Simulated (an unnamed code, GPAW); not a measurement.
# Screening of a field by 1T-CaCl2 bilayer, AA, part 3 of 3

Aim: the dipole that a field along the normal induces in 1T-CaCl2 bilayer, AA.

GPAW 26.7.0 and the unnamed code; unnamed-code plane waves; layer without images along its normal, relaxation of atoms and in-plane cell, with D3(BJ) dispersion (the session's first sound run).

So far. Step 5 (In a field): The dipole is now -0.0567 e Å, against -9.5e-4 in the run without a field. Step 8 (Field on): The dipole is now 0.0567 e Å, against -9.5e-4 in the run without a field.

**9. Field on (continued)**

Level of this step: GPAW, PAW setups; slab in vacuum (GPAW).

Electrostatic potential energy of an electron (without an applied field's), less the Fermi level, planar mean against z:

| z (Å) | electrostatic potential energy of an electron (without an applied field's), less the Fermi level, planar mean (eV) |
| --- | --- |
| 0.0 | 5.67 |
| 0.5 | 6.39 |
| 1.0 | 6.39 |
| 1.5 | 6.39 |
| 2.0 | 6.39 |
| 2.5 | 6.39 |
| 3.0 | 6.39 |
| 3.5 | 6.39 |
| 4.0 | 6.39 |
| 4.5 | 6.38 |
| 5.0 | 6.34 |
| 5.5 | 6.16 |
| 6.0 | 5.17 |
| 6.5 | 0.288 |
| 7.0 | -9.69 |
| 7.5 | -3.30 |
| 8.0 | -4.97 |
| 8.5 | -8.99 |
| 9.0 | -3.37 |
| 9.5 | -6.07 |
| 10.0 | -7.73 |
| 10.5 | 2.20 |
| 11.0 | 4.91 |
| 11.5 | 5.03 |
| 12.0 | 3.01 |
| 12.5 | -5.66 |
| 13.0 | -8.16 |
| 13.5 | -3.42 |
| 14.0 | -8.84 |
| 14.5 | -7.06 |
| 15.0 | -3.60 |
| 15.5 | -10.5 |
| 16.0 | -2.85 |
| 16.5 | 3.38 |
| 17.0 | 4.68 |
| 17.5 | 4.91 |
| 18.0 | 4.95 |
| 18.5 | 4.96 |
| 19.0 | 4.96 |
| 19.5 | 4.96 |
| 20.0 | 4.96 |
| 20.5 | 4.96 |
| 21.0 | 4.96 |
| 21.5 | 4.96 |
| 22.0 | 4.96 |

The dipole is now 0.113 e Å, against -9.5e-4 in the run without a field.

**10. In a field**

Input file run.py:

```python
import json
import numpy as np
from ase import Atoms
from gpaw import GPAW, PW
from gpaw.external import ConstantElectricField

slab = Atoms(
    ['Cl', 'Ca', 'Cl', 'Cl', 'Ca', 'Cl'],
    positions=[
        [2.03656, 1.17581, 7.00000],
        [0.00000, -0.00000, 8.41629],
        [0.00000, 2.35162, 9.82508],
        [2.03656, 1.17581, 12.76957],
        [-0.00000, -0.00000, 14.17836],
        [0.00000, 2.35162, 15.59466]],
    cell=[[4.07312, 0.0, 0.0], [-2.03656, 3.52742, 0.0], [0.0, 0.0, 22.5947]],
    pbc=[True, True, False])

slab.calc = GPAW(mode=PW(400), xc='PBE', kpts={'size': (9, 9, 1), 'gamma': True},
                 occupations={'name': 'fermi-dirac', 'width': 0.05}, nbands='140%',
                 convergence={'density': 1e-05}, maxiter=200,
                 poissonsolver={'dipolelayer': 'xy'},
                 external=ConstantElectricField(0.3, [0, 0, 1]),
                 symmetry={'tolerance': 1e-3}, txt='slab.txt')
result = {}
energy = slab.get_potential_energy()
fermi = slab.calc.get_fermi_level()
v = slab.calc.get_electrostatic_potential().mean((0, 1)) - fermi
n = slab.calc.get_pseudo_density().mean((0, 1))
L = slab.cell[2, 2]
z = np.arange(len(v)) * L / len(v)
low, high = slab.positions[:, 2].min(), slab.positions[:, 2].max()
below, above = np.interp([low - 4.8, high + 4.8], z, v)
slopes = [np.interp(x, z, np.gradient(v, z)) for x in (low - 4.8, high + 4.8)]
eps = np.array([[slab.calc.get_eigenvalues(k, s) for k in range(len(slab.calc.get_ibz_k_points()))]
                for s in range(slab.calc.get_number_of_spins())]) - fermi
top, bottom = eps[eps < 0].max(), eps[eps > 0].min()
dipole = slab.get_dipole_moment()[2]
print(f'energy {energy:.4f} eV, Fermi level {fermi:.4f} eV, dipole {dipole:.5f} e A')
print(f'potential 4.8 A off the faces, from the Fermi level: lower {below:.4f} eV, upper {above:.4f} eV')
print(f'slope of the potential there: lower {slopes[0]:.5f}, upper {slopes[1]:.5f} eV/A')
print(f'nearest levels on the mesh: {top:.4f} and {bottom:.4f} eV')
print('magnetic moment', round(slab.get_magnetic_moment(), 3))
result.update(energy=energy, fermi=fermi, dipole=dipole, below=below, above=above, slopes=slopes, edges=[top, bottom],
              z=z.tolist(), v=v.tolist(), n=n.tolist(), positions=slab.positions.tolist(),
              forces=slab.get_forces(apply_constraint=False).tolist(), moments=slab.get_magnetic_moments().tolist())
json.dump(result, open('result.json', 'w'))
```

The run is started by

```sh
OMP_NUM_THREADS=1 OPENBLAS_NUM_THREADS=1 python run.py
```

What it wrote:

```text
energy -25.4981 eV, Fermi level -1.3578 eV, dipole 0.17011 e A
potential 4.8 A off the faces, from the Fermi level: lower 6.7552 eV, upper 4.6127 eV
slope of the potential there: lower -0.00005, upper 0.00003 eV/A
nearest levels on the mesh: -2.1580 and 2.9160 eV
magnetic moment 0.0
```

The dipole is now 0.170 e Å, against -9.5e-4 in the run without a field.

**11. The series**

The members are put on one axis.

This step: induced dipole against applied field (GPAW 26.7.0).

The dipole along the normal by field:

| field (V/Å) | dipole along the normal (e·Å) |
| --- | --- |
| -0.200 | -0.113 |
| -0.100 | -0.0567 |
| -0.050 | -0.0284 |
| 0.000 | -9.5e-4 |
| 0.050 | 0.0283 |
| 0.100 | 0.0567 |
| 0.200 | 0.113 |
| 0.300 | 0.170 |

**12. A changed run**

One more run, with changed settings.

This step: GPAW, PAW setups; slab in vacuum (GPAW 26.7.0).

Edit run.py of step 10 so:

```diff
@@ -4,3 +4,2 @@
 from gpaw import GPAW, PW
-from gpaw.external import ConstantElectricField
 
@@ -16,3 +15,3 @@
     cell=[[4.07312, 0.0, 0.0], [-2.03656, 3.52742, 0.0], [0.0, 0.0, 22.5947]],
-    pbc=[True, True, False])
+    pbc=[True, True, True])
 
@@ -20,5 +19,4 @@
                  occupations={'name': 'fermi-dirac', 'width': 0.05}, nbands='140%',
-                 convergence={'density': 1e-05}, maxiter=200,
+                 convergence={'density': 1e-05}, maxiter=75,
                  poissonsolver={'dipolelayer': 'xy'},
-                 external=ConstantElectricField(0.3, [0, 0, 1]),
                  symmetry={'tolerance': 1e-3}, txt='slab.txt')
```

What it wrote:

```text
AssertionError
```

The input was rejected at the start.

The fault put into the input: a dipole layer in a cell that repeats along the normal (pbc_z = true).

**13. Outcome**

```json
{
 "work function, upper and lower face (Fermi level placed in the gap by the smearing)": "5.414 and 5.401 eV",
 "ionisation energy from the upper face (highest filled level on the mesh)": "8.05 eV",
 "electron affinity from the upper face (lowest empty Kohn-Sham level on the mesh)": "2.51 eV",
 "dipole along the normal": "-9.5e-4 e Å",
 "induced dipole per field": "0.567 e Å per V/Å",
 "out-of-plane polarisability per area, α/(ε0 A)": "7.14 Å"
}
```

**Reading.** The field induces 0.567 e Å per V/Å, a polarisable thickness α/(ε0 A) of 7.14 Å beside 8.59 Å between the outermost nuclei. A perfect conductor would give the distance between its two image planes; a dielectric of thickness t gives t(1 - 1/ε). The levels nearest the Fermi level on the mesh lie 5.54 eV apart, so the slab is gapped there: the smearing puts the Fermi level inside the gap, and from either face the ionisation energy is the work function plus 2.6 eV. Both are Kohn-Sham levels on the mesh, and semilocal gaps are too small, so the affinity tends to come out too large and the ionisation energy too small. The induced dipole is linear in the field over this range. The starting lattice was a guess from atomic radii; the relaxation moved it by 8 %. The layers' spacing was relaxed with a D3(BJ) dispersion term, which the later single points do not need. The small printed dipole stands for a step of 12 meV from the lower to the upper face, and the probes find 13 meV; values this small are near the numerical noise of both. The layer's cell and atoms come from the relaxation; spin-orbit coupling and temperature are left out.

[Logs are printed without paths, hosts, clocks, repeated set-up lines and the standing remarks that a program may print on its own settings, such as how far it seeks lower states.]

[Hosts, paths, dates, database ids (printed as entryN), source tags and the programs' standing remarks are cut or masked in the printed files.]
